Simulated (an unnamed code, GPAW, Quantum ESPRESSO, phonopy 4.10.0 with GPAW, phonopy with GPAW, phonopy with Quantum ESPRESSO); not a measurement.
# Na3SBr (Pm-3m): what a setting does to phonons from forces, part 2 of 3

Wanted: convergence of finite-displacement phonons of Na3SBr (Pm-3m).

Quantum ESPRESSO 7.5; DFT LDA, scalar-relativistic, plane waves, JTH PAW pseudopotentials (first level; the others are named where they enter).

So far, highest optical zone-centre mode (no LO-TO term) (cm⁻¹): step 5 (from forces to phonons, Quantum ESPRESSO LDA (own cell)) 366.

The structure was built from a prototype and need not be the compound's stable phase.

## Step 7: Force constants by phonopy, shift 0.02 Å

Level of this step: DFT LDA, scalar-relativistic, plane waves, GPAW PAW setups (phonopy 4.10.0 with GPAW).

Contents of phonons.py:

```python
import numpy as np
import phonopy

ph = phonopy.load('phonopy_disp.yaml', produce_fc=False, is_nac=False)
f = np.load('forces.npy')
ph.forces = f - f.mean(axis=1, keepdims=True)
ph.produce_force_constants()
ph.symmetrize_force_constants()
ph.run_qpoints([[0, 0, 0]])
print('THz', np.round(ph.qpoints.frequencies[0], 3))
ph.set_irreps([0, 0, 0], degeneracy_tolerance=0.05)
ph.show_irreps()
```

The run is started by

```console
python phonons.py
```

What it wrote:

```text
THz [-1.848 -1.848 -1.848 -1.371 -1.371 -1.371 -0.    -0.     0.     3.353
  3.353  3.353 10.878 10.878 10.878]

-------------------------------
  Irreducible representations
-------------------------------
q-point: [0. 0. 0.]
Point group: m-3m
Point group at q-point: m-3m

Original rotation matrices:

     1         2         3         4         5         6
 --------  --------  --------  --------  --------  --------
  1  0  0  -1  0  0   0 -1  0   0  1  0  -1  0  0   1  0  0
  0  1  0   0 -1  0   1  0  0  -1  0  0   0 -1  0   0  1  0
  0  0  1   0  0 -1   0  0  1   0  0 -1   0  0  1   0  0 -1

     7         8         9        10        11        12
 --------  --------  --------  --------  --------  --------
[...]
13        14        15        16        17        18
 --------  --------  --------  --------  --------  --------
[...]
37        38        39        40        41        42
[...]
43        44        45        46        47        48
[...]
Transformation matrix:

 1.000  0.000  0.000
 0.000  1.000  0.000
[...]
C2        sgd       C3        S6        C4        S4
[...]
C3        S6        C2        sgd       C3        S6
[...]
C4        S4        C3        S6        C4        S4
[...]
C3        S6        C2        sgd       C3        S6
 --------  --------  --------  --------  --------  --------
[...]
C2        sgd       C3        S6        C4        S4
 --------  --------  --------  --------  --------  --------
[...]
0  0 -1   0  0  1   0  0 -1   0  0  1   0  0 -1   0  0  1
  0 -1  0   0  1  0  -1  0  0   1  0  0   0  1  0   0 -1  0

Character table:

  1 (  -1.848): T1u
    ( 3,   0.0) ( 3, 180.0) ( 1,   0.0) ( 1, 180.0) ( 1, 180.0) ( 1,   0.0)
    ( 1,   0.0) ( 1, 180.0) ( 1, 180.0) ( 1,   0.0) ( 1, 180.0) ( 1,   0.0)
    ( 1, 180.0) ( 1,   0.0) ( 1, 180.0) ( 1,   0.0) ( 0,   0.0) ( 0,   0.0)
[...]
4 (  -1.371): T2u
[...]
7 (  -0.000): T1u
[...]
10 (   3.353): T1u
[...]
13 (  10.878): T1u
[...]
( 0,   0.0) ( 0,   0.0) ( 1, 180.0) ( 1,   0.0) ( 0,   0.0) ( 0,   0.0)
    ( 1, 180.0) ( 1,   0.0) ( 0,   0.0) ( 0,   0.0) ( 1,   0.0) ( 1, 180.0)
```

The highest optical mode goes from 366 cm⁻¹ in the first run to 363 cm⁻¹ in the same cell.

## Step 8: The two compared: Quantum ESPRESSO LDA JTH PAW 50 (own cell) and GPAW LDA 650, shift 0.02 A

Both runs label their modes, so like is set beside like.

Numbers from this step:

```
root-mean-square difference : 1.56 cm⁻¹
largest difference          : 3.05 cm⁻¹
```

Optical modes, paired by symmetry label. Frequencies side by side, by row:

| q (reciprocal lattice) | mode | Quantum ESPRESSO LDA JTH PAW 50 (own cell) (cm⁻¹) | GPAW LDA 650, shift 0.02 A (cm⁻¹) |
| --- | --- | --- | --- |
| 0 0 0 | 1 | -61.45 | -61.66 |
| 0 0 0 | 2 | -61.45 | -61.66 |
| 0 0 0 | 3 | -61.45 | -61.66 |
| 0 0 0 | 4 | -46.12 | -45.74 |
| 0 0 0 | 5 | -46.12 | -45.74 |
| 0 0 0 | 6 | -46.12 | -45.74 |
| 0 0 0 | 10 | 111.3 | 111.8 |
| 0 0 0 | 11 | 111.3 | 111.8 |
| 0 0 0 | 12 | 111.3 | 111.8 |
| 0 0 0 | 13 | 365.9 | 362.8 |
| 0 0 0 | 14 | 365.9 | 362.8 |
| 0 0 0 | 15 | 365.9 | 362.8 |

The largest difference on the solved modes is 3.0 cm⁻¹, 0.83 % of the first level's highest frequency, on a mode that goes from 366 to 363 cm⁻¹.

## Step 9: Forces on displaced atoms, shift 0.001 Å

Contents of forces.py:

```python
import os
import numpy as np
from ase.io import read, write
from gpaw import GPAW, PW, FermiDirac
from glob import glob
from ase.parallel import parprint, world

def calculator(label):
    return GPAW(mode=PW(650), xc='LDA', kpts={'size': (6, 6, 6), 'gamma': True}, occupations=FermiDirac(0.01),
                convergence={'forces': 1e-4, 'density': 1e-7}, maxiter=200, txt=label + '.txt')

forces = []
for name in sorted(glob('POSCAR-*')):
    atoms = read(name, format='vasp')
    atoms.calc = calculator(name.replace('POSCAR', 'disp'))
    forces.append(atoms.get_forces())
    parprint(name, 'energy', round(atoms.get_potential_energy(), 6), 'eV  largest force', round(float(abs(forces[-1]).max()), 5), 'eV/A', flush=True)
if world.rank == 0:
    np.save('forces.npy', np.array(forces))
```

Contents of POSCAR:

```
Br S  Na
 1.0000000000000000
     5.1073088000000011    0.0000000000000000    0.0000000000000000
     0.0000000000000000    5.1073088000000011    0.0000000000000000
     0.0000000000000000    0.0000000000000000    5.1073088000000011
 Br  S   Na 
   1   1   3
Direct
  0.0000000000000000  0.0000000000000000  0.0000000000000000
  0.5000000000000000  0.5000000000000000  0.5000000000000000
  0.5000000000000000  0.5000000000000000  0.0000000000000000
  0.5000000000000000  0.0000000000000000  0.5000000000000000
  0.0000000000000000  0.5000000000000000  0.5000000000000000
```

Contents of displace.py:

```python
import phonopy
from phonopy.interface.calculator import read_crystal_structure, write_supercells_with_displacements

cell, info = read_crystal_structure('POSCAR', interface_mode='vasp')
ph = phonopy.Phonopy(cell, supercell_matrix=[1, 1, 1], primitive_matrix='P')
ph.generate_displacements(distance=0.001)
write_supercells_with_displacements('vasp', ph.supercell, ph.supercells_with_displacements)
ph.save('phonopy_disp.yaml')
print(len(ph.supercells_with_displacements), 'displaced supercells of', len(ph.supercell), 'atoms')
```

The run is started by

```console
python displace.py
mpirun -n 4 gpaw python forces.py
```

What it wrote:

```text
POSCAR-001 energy -16.991333 eV  largest force 0.00062 eV/A
POSCAR-002 energy -16.99133 eV  largest force 0.00664 eV/A
POSCAR-003 energy -16.991331 eV  largest force 0.00499 eV/A
```

The largest force components lie between 6.2e-4 and 0.0066 eV/Å; forces this small want a tight SCF.

## Step 10: Force constants by phonopy, shift 0.001 Å

phonons.py is that of step 7.

The run is started by

```console
python phonons.py
```

What it wrote:

```text
THz [-1.848 -1.848 -1.848 -1.368 -1.368 -1.368 -0.     0.     0.     3.353
  3.353  3.353 10.874 10.874 10.874]

-------------------------------
  Irreducible representations
-------------------------------
q-point: [0. 0. 0.]
Point group: m-3m
Point group at q-point: m-3m

Original rotation matrices:

     1         2         3         4         5         6
 --------  --------  --------  --------  --------  --------
  1  0  0  -1  0  0   0 -1  0   0  1  0  -1  0  0   1  0  0
  0  1  0   0 -1  0   1  0  0  -1  0  0   0 -1  0   0  1  0
  0  0  1   0  0 -1   0  0  1   0  0 -1   0  0  1   0  0 -1

     7         8         9        10        11        12
 --------  --------  --------  --------  --------  --------
[...]
13        14        15        16        17        18
 --------  --------  --------  --------  --------  --------
[...]
37        38        39        40        41        42
[...]
43        44        45        46        47        48
[...]
Transformation matrix:

 1.000  0.000  0.000
 0.000  1.000  0.000
[...]
C2        sgd       C3        S6        C4        S4
[...]
C3        S6        C2        sgd       C3        S6
[...]
C4        S4        C3        S6        C4        S4
[...]
C3        S6        C2        sgd       C3        S6
 --------  --------  --------  --------  --------  --------
[...]
C2        sgd       C3        S6        C4        S4
 --------  --------  --------  --------  --------  --------
[...]
0  0 -1   0  0  1   0  0 -1   0  0  1   0  0 -1   0  0  1
  0 -1  0   0  1  0  -1  0  0   1  0  0   0  1  0   0 -1  0

Character table:

  1 (  -1.848): T1u
    ( 3,   0.0) ( 3, 180.0) ( 1,   0.0) ( 1, 180.0) ( 1, 180.0) ( 1,   0.0)
    ( 1,   0.0) ( 1, 180.0) ( 1, 180.0) ( 1,   0.0) ( 1, 180.0) ( 1,   0.0)
    ( 1, 180.0) ( 1,   0.0) ( 1, 180.0) ( 1,   0.0) ( 0,   0.0) ( 0,   0.0)
[...]
4 (  -1.368): T2u
[...]
7 (  -0.000): T1u
[...]
10 (   3.353): T1u
[...]
13 (  10.874): T1u
[...]
( 0,   0.0) ( 0,   0.0) ( 1, 180.0) ( 1,   0.0) ( 0,   0.0) ( 0,   0.0)
    ( 1, 180.0) ( 1,   0.0) ( 0,   0.0) ( 0,   0.0) ( 1,   0.0) ( 1, 180.0)
```

The highest optical mode goes from 366 cm⁻¹ in the first run to 363 cm⁻¹ in the same cell.

## Step 11: Side by side: Quantum ESPRESSO LDA JTH PAW 50 (own cell) and GPAW LDA 650, shift 0.001 A

Worked out from the results:

| Quantity | Value |
| --- | --- |
| root-mean-square difference | 1.62 cm⁻¹ |
| largest difference | 3.16 cm⁻¹ |

Optical modes, paired by symmetry label. Frequencies side by side, by row:

```csv
q (reciprocal lattice),mode,Quantum ESPRESSO LDA JTH PAW 50 (own cell) (cm⁻¹),"GPAW LDA 650, shift 0.001 A (cm⁻¹)"
0 0 0,1,-61.45,-61.64
0 0 0,2,-61.45,-61.64
0 0 0,3,-61.45,-61.64
0 0 0,4,-46.12,-45.62
0 0 0,5,-46.12,-45.62
0 0 0,6,-46.12,-45.62
0 0 0,10,111.3,111.8
0 0 0,11,111.3,111.8
0 0 0,12,111.3,111.8
0 0 0,13,365.9,362.7
0 0 0,14,365.9,362.7
0 0 0,15,365.9,362.7
```

The largest difference on the solved modes is 3.2 cm⁻¹, 0.86 % of the first level's highest frequency, on a mode that goes from 366 to 363 cm⁻¹.

## Step 12: Displaced cells, shift 0.005 Å

forces.py is that of step 9.

POSCAR is that of step 9.

displace.py: that of step 9 with these lines changed.

```diff
@@ -5,3 +5,3 @@
 ph = phonopy.Phonopy(cell, supercell_matrix=[1, 1, 1], primitive_matrix='P')
-ph.generate_displacements(distance=0.001)
+ph.generate_displacements(distance=0.005)
 write_supercells_with_displacements('vasp', ph.supercell, ph.supercells_with_displacements)
```

The run is started by

```console
python displace.py
mpirun -n 4 gpaw python forces.py
```

What it wrote:

```text
POSCAR-001 energy -16.991333 eV  largest force 0.00309 eV/A
POSCAR-002 energy -16.99125 eV  largest force 0.0332 eV/A
POSCAR-003 energy -16.991289 eV  largest force 0.02497 eV/A
```

The largest force components lie between 0.0031 and 0.033 eV/Å; forces this small want a tight SCF.

## Step 13: Force constants by phonopy, shift 0.005 Å

phonons.py is that of step 10.

The run is started by

```console
python phonons.py
```

What it wrote:

```text
THz [-1.848 -1.848 -1.848 -1.368 -1.368 -1.368 -0.    -0.    -0.     3.353
  3.353  3.353 10.874 10.874 10.874]

-------------------------------
  Irreducible representations
-------------------------------
q-point: [0. 0. 0.]
Point group: m-3m
Point group at q-point: m-3m

Original rotation matrices:

     1         2         3         4         5         6
 --------  --------  --------  --------  --------  --------
  1  0  0  -1  0  0   0 -1  0   0  1  0  -1  0  0   1  0  0
  0  1  0   0 -1  0   1  0  0  -1  0  0   0 -1  0   0  1  0
  0  0  1   0  0 -1   0  0  1   0  0 -1   0  0  1   0  0 -1

     7         8         9        10        11        12
 --------  --------  --------  --------  --------  --------
[...]
13        14        15        16        17        18
 --------  --------  --------  --------  --------  --------
[...]
37        38        39        40        41        42
[...]
43        44        45        46        47        48
[...]
Transformation matrix:

 1.000  0.000  0.000
 0.000  1.000  0.000
[...]
C2        sgd       C3        S6        C4        S4
[...]
C3        S6        C2        sgd       C3        S6
[...]
C4        S4        C3        S6        C4        S4
[...]
C3        S6        C2        sgd       C3        S6
 --------  --------  --------  --------  --------  --------
[...]
C2        sgd       C3        S6        C4        S4
 --------  --------  --------  --------  --------  --------
[...]
0  0 -1   0  0  1   0  0 -1   0  0  1   0  0 -1   0  0  1
  0 -1  0   0  1  0  -1  0  0   1  0  0   0  1  0   0 -1  0

Character table:

  1 (  -1.848): T1u
    ( 3,   0.0) ( 3, 180.0) ( 1,   0.0) ( 1, 180.0) ( 1, 180.0) ( 1,   0.0)
    ( 1,   0.0) ( 1, 180.0) ( 1, 180.0) ( 1,   0.0) ( 1, 180.0) ( 1,   0.0)
    ( 1, 180.0) ( 1,   0.0) ( 1, 180.0) ( 1,   0.0) ( 0,   0.0) ( 0,   0.0)
[...]
4 (  -1.368): T2u
[...]
7 (  -0.000): T1u
[...]
10 (   3.353): T1u
[...]
13 (  10.874): T1u
[...]
( 0,   0.0) ( 0,   0.0) ( 1, 180.0) ( 1,   0.0) ( 0,   0.0) ( 0,   0.0)
    ( 1, 180.0) ( 1,   0.0) ( 0,   0.0) ( 0,   0.0) ( 1,   0.0) ( 1, 180.0)
```

The highest optical mode goes from 366 cm⁻¹ in the first run to 363 cm⁻¹ in the same cell.

## Step 14: Side by side: Quantum ESPRESSO LDA JTH PAW 50 (own cell) and GPAW LDA 650, shift 0.005 A

Optical modes, paired by symmetry label. Frequencies side by side, by row:

```csv
q (reciprocal lattice),mode,Quantum ESPRESSO LDA JTH PAW 50 (own cell) (cm⁻¹),"GPAW LDA 650, shift 0.005 A (cm⁻¹)"
0 0 0,1,-61.45,-61.64
0 0 0,2,-61.45,-61.64
0 0 0,3,-61.45,-61.64
0 0 0,4,-46.12,-45.63
0 0 0,5,-46.12,-45.63
0 0 0,6,-46.12,-45.63
0 0 0,10,111.3,111.8
0 0 0,11,111.3,111.8
0 0 0,12,111.3,111.8
0 0 0,13,365.9,362.7
0 0 0,14,365.9,362.7
0 0 0,15,365.9,362.7
```

The largest difference on the solved modes is 3.2 cm⁻¹, 0.86 % of the first level's highest frequency, on a mode that goes from 366 to 363 cm⁻¹.

## Step 15: Forces on displaced atoms, shift 0.05 Å

forces.py is that of step 12.

POSCAR is that of step 12.

displace.py: that of step 12 with these lines changed.

```diff
@@ -5,3 +5,3 @@
 ph = phonopy.Phonopy(cell, supercell_matrix=[1, 1, 1], primitive_matrix='P')
-ph.generate_displacements(distance=0.005)
+ph.generate_displacements(distance=0.05)
 write_supercells_with_displacements('vasp', ph.supercell, ph.supercells_with_displacements)
```

The run is started by

```console
python displace.py
mpirun -n 4 gpaw python forces.py
```

What it wrote:

```text
POSCAR-001 energy -16.991336 eV  largest force 0.03089 eV/A
POSCAR-002 energy -16.983007 eV  largest force 0.33407 eV/A
POSCAR-003 energy -16.98696 eV  largest force 0.25018 eV/A
```

The largest force components lie between 0.031 and 0.33 eV/Å.

## Step 16: Force constants by phonopy, shift 0.05 Å

phonons.py is that of step 13.

The run is started by

```console
python phonons.py
```

What it wrote:

```text
THz [-1.851 -1.851 -1.851 -1.39  -1.39  -1.39  -0.    -0.     0.     3.35
  3.35   3.35  10.895 10.895 10.895]

-------------------------------
  Irreducible representations
-------------------------------
q-point: [0. 0. 0.]
Point group: m-3m
Point group at q-point: m-3m

Original rotation matrices:

     1         2         3         4         5         6
 --------  --------  --------  --------  --------  --------
  1  0  0  -1  0  0   0 -1  0   0  1  0  -1  0  0   1  0  0
  0  1  0   0 -1  0   1  0  0  -1  0  0   0 -1  0   0  1  0
  0  0  1   0  0 -1   0  0  1   0  0 -1   0  0  1   0  0 -1

     7         8         9        10        11        12
 --------  --------  --------  --------  --------  --------
[...]
13        14        15        16        17        18
 --------  --------  --------  --------  --------  --------
[...]
37        38        39        40        41        42
[...]
43        44        45        46        47        48
[...]
Transformation matrix:

 1.000  0.000  0.000
 0.000  1.000  0.000
[...]
C2        sgd       C3        S6        C4        S4
[...]
C3        S6        C2        sgd       C3        S6
[...]
C4        S4        C3        S6        C4        S4
[...]
C3        S6        C2        sgd       C3        S6
 --------  --------  --------  --------  --------  --------
[...]
C2        sgd       C3        S6        C4        S4
 --------  --------  --------  --------  --------  --------
[...]
0  0 -1   0  0  1   0  0 -1   0  0  1   0  0 -1   0  0  1
  0 -1  0   0  1  0  -1  0  0   1  0  0   0  1  0   0 -1  0

Character table:

  1 (  -1.851): T1u
    ( 3,   0.0) ( 3, 180.0) ( 1,   0.0) ( 1, 180.0) ( 1, 180.0) ( 1,   0.0)
    ( 1,   0.0) ( 1, 180.0) ( 1, 180.0) ( 1,   0.0) ( 1, 180.0) ( 1,   0.0)
    ( 1, 180.0) ( 1,   0.0) ( 1, 180.0) ( 1,   0.0) ( 0,   0.0) ( 0,   0.0)
[...]
4 (  -1.390): T2u
[...]
7 (  -0.000): T1u
[...]
10 (   3.350): T1u
[...]
13 (  10.895): T1u
[...]
( 0,   0.0) ( 0,   0.0) ( 1, 180.0) ( 1,   0.0) ( 0,   0.0) ( 0,   0.0)
    ( 1, 180.0) ( 1,   0.0) ( 0,   0.0) ( 0,   0.0) ( 1,   0.0) ( 1, 180.0)
```

The highest optical mode goes from 365.9 cm⁻¹ in the first run to 363.4 cm⁻¹ in the same cell.

## Step 17: The two compared: Quantum ESPRESSO LDA JTH PAW 50 (own cell) and GPAW LDA 650, shift 0.05 A

Modes are paired by rank here, not by symmetry.

Numbers from this step:

```yaml
root_mean_square_difference: 1.27 cm⁻¹
largest_difference: 2.48 cm⁻¹
```

Mode numbers are those of the first run; the acoustic modes at Γ are left out. Frequencies side by side, by row:

| q (reciprocal lattice) | mode | Quantum ESPRESSO LDA JTH PAW 50 (own cell) (cm⁻¹) | GPAW LDA 650, shift 0.05 A (cm⁻¹) |
| --- | --- | --- | --- |
| 0 0 0 | 1 | -61.45 | -61.74 |
| 0 0 0 | 2 | -61.45 | -61.74 |
| 0 0 0 | 3 | -61.45 | -61.74 |
| 0 0 0 | 4 | -46.12 | -46.36 |
| 0 0 0 | 5 | -46.12 | -46.36 |
| 0 0 0 | 6 | -46.12 | -46.36 |
| 0 0 0 | 10 | 111.3 | 111.8 |
| 0 0 0 | 11 | 111.3 | 111.8 |
| 0 0 0 | 12 | 111.3 | 111.8 |
| 0 0 0 | 13 | 365.9 | 363.4 |
| 0 0 0 | 14 | 365.9 | 363.4 |
| 0 0 0 | 15 | 365.9 | 363.4 |

The largest difference on the solved modes is 2.5 cm⁻¹, 0.68 % of the first level's highest frequency.

## Step 18: Displaced cells, shift 0.1 Å

forces.py is that of step 15.

POSCAR is that of step 15.

displace.py: that of step 15 with these lines changed.

```diff
@@ -5,3 +5,3 @@
 ph = phonopy.Phonopy(cell, supercell_matrix=[1, 1, 1], primitive_matrix='P')
-ph.generate_displacements(distance=0.05)
+ph.generate_displacements(distance=0.1)
 write_supercells_with_displacements('vasp', ph.supercell, ph.supercells_with_displacements)
```

The run is started by

```console
python displace.py
mpirun -n 4 gpaw python forces.py
```

What it wrote:

```text
POSCAR-001 energy -16.99134 eV  largest force 0.06171 eV/A
POSCAR-002 energy -16.957721 eV  largest force 0.68045 eV/A
POSCAR-003 energy -16.973813 eV  largest force 0.50314 eV/A
```

The largest force components lie between 0.062 and 0.68 eV/Å.

## Step 19: From forces to phonons, shift 0.1 Å

phonons.py is that of step 16.

The run is started by

```console
python phonons.py
```

What it wrote:

```text
THz [-1.859 -1.859 -1.859 -1.455 -1.455 -1.455  0.     0.     0.     3.343
  3.343  3.343 10.957 10.957 10.957]

-------------------------------
  Irreducible representations
-------------------------------
q-point: [0. 0. 0.]
Point group: m-3m
Point group at q-point: m-3m

Original rotation matrices:

     1         2         3         4         5         6
 --------  --------  --------  --------  --------  --------
  1  0  0  -1  0  0   0 -1  0   0  1  0  -1  0  0   1  0  0
  0  1  0   0 -1  0   1  0  0  -1  0  0   0 -1  0   0  1  0
  0  0  1   0  0 -1   0  0  1   0  0 -1   0  0  1   0  0 -1

     7         8         9        10        11        12
 --------  --------  --------  --------  --------  --------
[...]
13        14        15        16        17        18
 --------  --------  --------  --------  --------  --------
[...]
37        38        39        40        41        42
[...]
43        44        45        46        47        48
[...]
Transformation matrix:

 1.000  0.000  0.000
 0.000  1.000  0.000
[...]
C2        sgd       C3        S6        C4        S4
[...]
C3        S6        C2        sgd       C3        S6
[...]
C4        S4        C3        S6        C4        S4
[...]
C3        S6        C2        sgd       C3        S6
 --------  --------  --------  --------  --------  --------
[...]
C2        sgd       C3        S6        C4        S4
 --------  --------  --------  --------  --------  --------
[...]
0  0 -1   0  0  1   0  0 -1   0  0  1   0  0 -1   0  0  1
  0 -1  0   0  1  0  -1  0  0   1  0  0   0  1  0   0 -1  0

Character table:

  1 (  -1.859): T1u
    ( 3,   0.0) ( 3, 180.0) ( 1,   0.0) ( 1, 180.0) ( 1, 180.0) ( 1,   0.0)
    ( 1,   0.0) ( 1, 180.0) ( 1, 180.0) ( 1,   0.0) ( 1, 180.0) ( 1,   0.0)
    ( 1, 180.0) ( 1,   0.0) ( 1, 180.0) ( 1,   0.0) ( 0,   0.0) ( 0,   0.0)
[...]
4 (  -1.455): T2u
[...]
7 (  -0.000): T1u
[...]
10 (   3.343): T1u
[...]
13 (  10.957): T1u
[...]
( 0,   0.0) ( 0,   0.0) ( 1, 180.0) ( 1,   0.0) ( 0,   0.0) ( 0,   0.0)
    ( 1, 180.0) ( 1,   0.0) ( 0,   0.0) ( 0,   0.0) ( 1,   0.0) ( 1, 180.0)
```

The highest optical mode goes from 365.9 cm⁻¹ in the first run to 365.5 cm⁻¹ in the same cell.

## Step 20: The two compared: Quantum ESPRESSO LDA JTH PAW 50 (own cell) and GPAW LDA 650, shift 0.1 A

Modes are paired by rank here, not by symmetry.

Numbers from this step:

* root-mean-square difference: 1.26 cm⁻¹
* largest difference: 2.42 cm⁻¹

Mode numbers are those of the first run; the acoustic modes at Γ are left out. Frequencies side by side, by row:

```csv
q (reciprocal lattice),mode,Quantum ESPRESSO LDA JTH PAW 50 (own cell) (cm⁻¹),"GPAW LDA 650, shift 0.1 A (cm⁻¹)"
0 0 0,1,-61.45,-62.02
0 0 0,2,-61.45,-62.02
0 0 0,3,-61.45,-62.02
0 0 0,4,-46.12,-48.54
0 0 0,5,-46.12,-48.54
0 0 0,6,-46.12,-48.54
0 0 0,10,111.3,111.5
0 0 0,11,111.3,111.5
0 0 0,12,111.3,111.5
0 0 0,13,365.9,365.5
0 0 0,14,365.9,365.5
0 0 0,15,365.9,365.5
```

The largest difference on the solved modes is 2.4 cm⁻¹, 0.66 % of the first level's highest frequency.

(Part 2 of 3 ends here.)

[Host names and launcher messages were left out of these logs when they were recorded.]

[Logs are printed without paths, hosts, clocks, repeated set-up lines and the standing remarks that a program may print on its own settings, such as how far it seeks lower states.]

[Hosts, paths, dates, database ids (printed as entryN), source tags and the programs' standing remarks are cut or masked in the printed files.]
